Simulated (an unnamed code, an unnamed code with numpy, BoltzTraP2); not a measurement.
# RbCuCl2 (invented, alpha-NaFeO2 type): deformation potentials from strained cells, part 2 of 2

Aim: how do the band edges of RbCuCl2 (invented, alpha-NaFeO2 type) move and split under small strains? The cell was relaxed beforehand at this level; its volume lies 16.5 % under that of the starting entry.

unnamed code; DFT LDA, scalar-relativistic, plane waves, PAW.

So far. Step 5 (Strained cell: uniform, -0.5 %): The pressure is 0.73 GPa.

## 9. Strained cell: along z, -0.5 %

The same strain reversed: the difference of the two runs gives the linear term.

The cell differs from the one that the last finished run ended in (a 7.089 → 7.025 Å, b 7.089 → 7.025 Å, c 7.089 → 7.025 Å, α 31.6 → 31.9°, β 31.6 → 31.9°, γ 31.6 → 31.9°).

Input file input.yaml:

```yaml
crystal:
  lattice:
    - [1.927779309, 1.1130040664, 6.6632201594]
    - [-1.927779309, 1.1130040664, 6.6632201594]
    - [0.0, -2.2260076425, 6.6632202405]
  atoms:
    - { symbol: Rb, position: [1.0, 0.0, 0.0] }
    - { symbol: Cu, position: [0.5, 0.5, 0.5] }
    - { symbol: Cl, position: [0.2266582618, 0.2266582618, 0.2266582618] }
    - { symbol: Cl, position: [0.7733417382, 0.7733417382, 0.7733417382] }
kpoints:
  mp_grid: { grid: [6, 6, 6] }
hamiltonian:
  xc: lda
scf:
  occupations: { method: gaussian, width: 0.01 }
  n_extra_bands: 8
output:
  forces: true
  stress: true
  eigenvalues: true
  eigenstates: { kpoints: [[0.0, 0.0, 0.0], [0.5, 0.5, 0.5]] }
  write_potential: true
  volumetric_format: npy
relax:
  adjacent_minimum: "off"
  f_tol: 0.002
  max_steps: 30
```

On the command line:

```
$ dft run input.yaml --threads 2 --pin off --max-ram 5120MiB --backend cpu --events-out ev --progress --plain --runs-dir out
```

Numbers of over 12 decimals in the logs are rounded to 6 here.

What it wrote:

```text
[...]
Crystal: 4 atoms, lattice volume = 85.781 Å³
Basis set: ecut = 420 eV, 1709 PW (Γ), FFT grids on a1−a2, a2, −a2+a3
Bands: 29, of which v1, the nominal top of the filled ones, is band 21 counted from 1 (20 counted from 0)
Symmetry: 12 space group operations
[...]
k-points: 32 of 216
[...]
--- Relaxed structure (2 steps of the walk, 2 accepted, 0 SCFs on fresh bases) ---
  F+E_penalty+E_count = -11818.64794233 eV   max|allowed force component| = 1.434e-3 eV/Å
  atoms:
    - { symbol: Rb, position: [1.0, 5.551115123125783e-17, 0.0] }
    - { symbol: Cu, position: [0.500000, 0.500000, 0.500000] }
    - { symbol: Cl, position: [0.2266582618, 0.2266582618, 0.226658] }
    - { symbol: Cl, position: [0.773342, 0.773342, 0.7733417382] }
[key lines of the parts left out:]
SCF converged after 4 iterations
Free energy (F): -11818.647942 eV
Fermi energy:    8.158352 eV
P = ⅓ Tr σ = 0.2616 GPa (2.616 kbar)
```

Elapsed: 4 s, on 2 threads of Arm Neoverse V2, shared host; peak memory 0.38 GiB; 7.7 s of CPU time.

From the run's Fermi level; bands 1 to 21 are filled. Levels at the listed points:

```
 k1   k2   k3  band 19 (eV)  band 20 (eV)  band 21 (eV)  band 22 (eV)  band 23 (eV)  band 24 (eV)
  0    0    0        -1.642       -0.7768       -0.7768        0.6929         3.072         3.101
0.5  0.5  0.5        -1.644       -0.6929       -0.6929         2.134         2.217         2.686
```

## 10. Deformation potentials

Levels of different cells share no zero. Differences between bands need none; single edges are taken against a deep semicore band.

This step: DFT LDA, scalar-relativistic, plane waves, PAW (unnamed code with numpy post-processing).

This step gave:

- modulus for uniform scaling (Voigt): 46.1 GPa
- conduction volume potential: -5.423 eV, from the deepest semicore band
- valence volume potential: -1.77 eV, from the deepest semicore band
- longitudinal constants: 26.8, 26.8, 77.4 GPa, along x, y and z of the run's Cartesian frame, ions relaxed
- effective acoustic potentials: 6.33, 2.65 eV, electrons and holes, as the scattering model takes them: the volume part, with a shear part where a uniaxial potential or b and d were obtained; below cubic symmetry the r.m.s. over the strain directions that were run, each counted once
- bulk modulus: 45.4 GPa
- volume deformation potential of the gap: -3.653 eV, dE_gap/dlnV
- pressure coefficient of the gap: 72.8 meV/GPa

Central differences at +-0.005; hydro per unit volume strain; mean over a degenerate set; potential at the nuclei: smooth potential under a Gaussian of 0.2 Å, mean over atoms; neither reference gives absolute potentials. Deformation, by row:

```
strain        band  point  kx (Å⁻¹)  ky (Å⁻¹)  kz (Å⁻¹)  dE/d(strain), from the electrostatic potential at the nuclei (eV)  the same from the deepest semicore band (eV)  lowest branch less the mean (eV)  highest branch less the mean (eV)
 hydro  conduction      Γ         0         0         0                                                                  -                                        -5.423                                 -                                  -
 hydro     valence      T         0         0    -0.469                                                                  -                                         -1.77                                 0                                  0
    xx  conduction      Γ         0         0         0                                                                  -                                        -4.165                                 -                                  -
    xx     valence      T         0         0    -0.469                                                                  -                                        -1.588                            -2.563                              2.563
    zz  conduction      Γ         0         0         0                                                                  -                                        -7.922                                 -                                  -
    zz     valence      T         0         0    -0.469                                                                  -                                        -2.234                                 0                                  0
```

One per cent more volume, by uniform scaling, moves the gap of 1.36 eV by -37 meV.

## 11. Outcome

* modulus for uniform scaling (Voigt): 46.1 GPa
* conduction volume potential: -5.423 eV, from the deepest semicore band
* valence volume potential: -1.77 eV, from the deepest semicore band
* longitudinal constants: 26.8, 26.8, 77.4 GPa, along x, y and z of the run's Cartesian frame, ions relaxed
* effective acoustic potentials: 6.33, 2.65 eV, electrons and holes, as the scattering model takes them: the volume part, with a shear part where a uniaxial potential or b and d were obtained; below cubic symmetry the r.m.s. over the strain directions that were run, each counted once
* bulk modulus: 45.4 GPa
* volume deformation potential of the gap: -3.653 eV, dE_gap/dlnV
* pressure coefficient of the gap: 72.8 meV/GPa

What this shows: The gap changes by -3.65 eV per unit of uniform volume strain, and by 73 meV per GPa of hydrostatic pressure. Uniform shrinking of the cell opens the gap. Pressure strains the axes unevenly, so the pressure coefficient follows from the strain along each axis and is not the volume potential over the bulk modulus. Differences between bands need no reference. Shifts of a single edge depend on the reference, and the one used here is not absolute. Spin–orbit coupling is left out, which can shift and split bands of the heavier elements. The structure was built on a prototype and is not known to exist; its stability against other structures was not tested. A zone-centre mode is imaginary: this structure is unstable and would distort. An elastic constant combination is negative: this structure is mechanically unstable. Below cubic symmetry pressure strains the axes unequally, so the pressure coefficient is built from the potentials along the axes and differs from −a/B.

[Launcher and loader lines and one remark on files are left out of these logs.]

[Logs are printed without paths, hosts, clocks, repeated set-up lines and the standing remarks that a program may print on its own settings, such as how far it seeks lower states.]

[Hosts, paths, dates, database ids (printed as entryN), source tags and the programs' standing remarks are cut or masked in the printed files.]
